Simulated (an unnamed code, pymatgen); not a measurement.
**What does Tl3Te look like in a diffractometer?**

```cif
data_sample
_cell_length_a 4.91950
_cell_length_b 4.91950
_cell_length_c 10.65547
_cell_angle_alpha 90.0000
_cell_angle_beta 90.0000
_cell_angle_gamma 90.0000
_space_group_name_H-M_alt 'I4/mmm'
_space_group_IT_number 139
loop_
_space_group_symop_operation_xyz
  'x,y,z'
  '-x,-y,-z'
  '-y,x,z'
  'y,-x,-z'
  '-x,-y,z'
  'x,y,-z'
  'y,-x,z'
  '-y,x,-z'
  'x,-y,-z'
  '-x,y,z'
  '-y,-x,-z'
  'y,x,z'
  '-x,y,-z'
  'x,-y,z'
  'y,x,-z'
  '-y,-x,z'
  'x+1/2,y+1/2,z+1/2'
  '-x+1/2,-y+1/2,-z+1/2'
  '-y+1/2,x+1/2,z+1/2'
  'y+1/2,-x+1/2,-z+1/2'
  '-x+1/2,-y+1/2,z+1/2'
  'x+1/2,y+1/2,-z+1/2'
  'y+1/2,-x+1/2,z+1/2'
  '-y+1/2,x+1/2,-z+1/2'
  'x+1/2,-y+1/2,-z+1/2'
  '-x+1/2,y+1/2,z+1/2'
  '-y+1/2,-x+1/2,-z+1/2'
  'y+1/2,x+1/2,z+1/2'
  '-x+1/2,y+1/2,-z+1/2'
  'x+1/2,-y+1/2,z+1/2'
  'y+1/2,x+1/2,-z+1/2'
  '-y+1/2,-x+1/2,z+1/2'
loop_
_atom_site_label
_atom_site_type_symbol
_atom_site_fract_x
_atom_site_fract_y
_atom_site_fract_z
_atom_site_occupancy
  Tl1 Tl 0.500000 0.500000 0.000000 1
  Tl2 Tl 0.500000 0.000000 0.250000 1
  Te1 Te 0.000000 0.000000 0.000000 1
```

A made-up structure: cell and coordinates come from a r2SCAN relaxation of a made-up starting structure.

Predict the lines for neutrons of λ = 1.494 Å, 0° to 80° (lines of intensity 2 or more), with isotropic B of 0.62 Å² (Tl) and 1.04 Å² (Te).

```tsv
2θ (°)	d (Å)	I	hkl
19.256	4.4665	2.1	101
29.720	2.9127	100.0	112
32.570	2.6639	20.9	004
35.359	2.4598	35.6	200
48.832	1.8072	38.3	204
50.869	1.7393	17.7	220
56.364	1.5817	29.3	116
60.030	1.4933	52.3	312
61.717	1.4564	24.9	224
68.228	1.3319	5.2	008
74.800	1.2299	9.0	400
79.253	1.1712	16.4	208
79.339	1.1702	32.8	316
```

The strongest lines are 112 at 29.72°, 312 at 60.03° and 204 at 48.83°. These are simulated lines (pymatgen; kinematic powder neutron diffraction, constant wavelength, bound coherent scattering lengths of natural elements, Lorentz factor 1/(sin² θ cos θ), nuclear scattering alone).

Intensity goes as |F|² × multiplicity × Lorentz factor, with F = Σ b exp(−B s²) × Σ exp 2πi(hx + ky + lz) over the elements, s = sin θ/λ (b in fm):

| hkl | s (Å⁻¹) | Tl: b·T × phase sum | Te: b·T × phase sum | abs F | m | L | I |
| --- | --- | --- | --- | --- | --- | --- | --- |
| 112 | 0.172 | 8.62 × (6.00) | 5.62 × (2.00) | 63.0 | 8 | 15.7 | 100.0 |
| 101 | 0.112 | 8.71 × (-2.00) | 5.72 × (2.00) | 6.0 | 8 | 36.3 | 2.1 |
| 008 | 0.375 | 8.04 × (6.00) | 5.01 × (2.00) | 58.3 | 2 | 3.8 | 5.2 |

For 112, |F| is 100 % of what all atoms in phase would give; for 101 it is 9 %.

Measured cost of the runs behind these results (Tl3Te), all on 4 threads of Arm Neoverse V2, shared host:

| program | run | level | atoms | k-mesh | cutoff | wall time |
| --- | --- | --- | --- | --- | --- | --- |
| pymatgen | neutron powder pattern | – | – | – | – | 1.1 s |
| unnamed code | cell relaxation | r2SCAN | 4 | 8×8×8 | 500 eV | 26 s |

[Logs are printed without paths, hosts, clocks, repeated set-up lines and the standing remarks that a program may print on its own settings, such as how far it seeks lower states.]

[A formula made up here can match a known compound.]
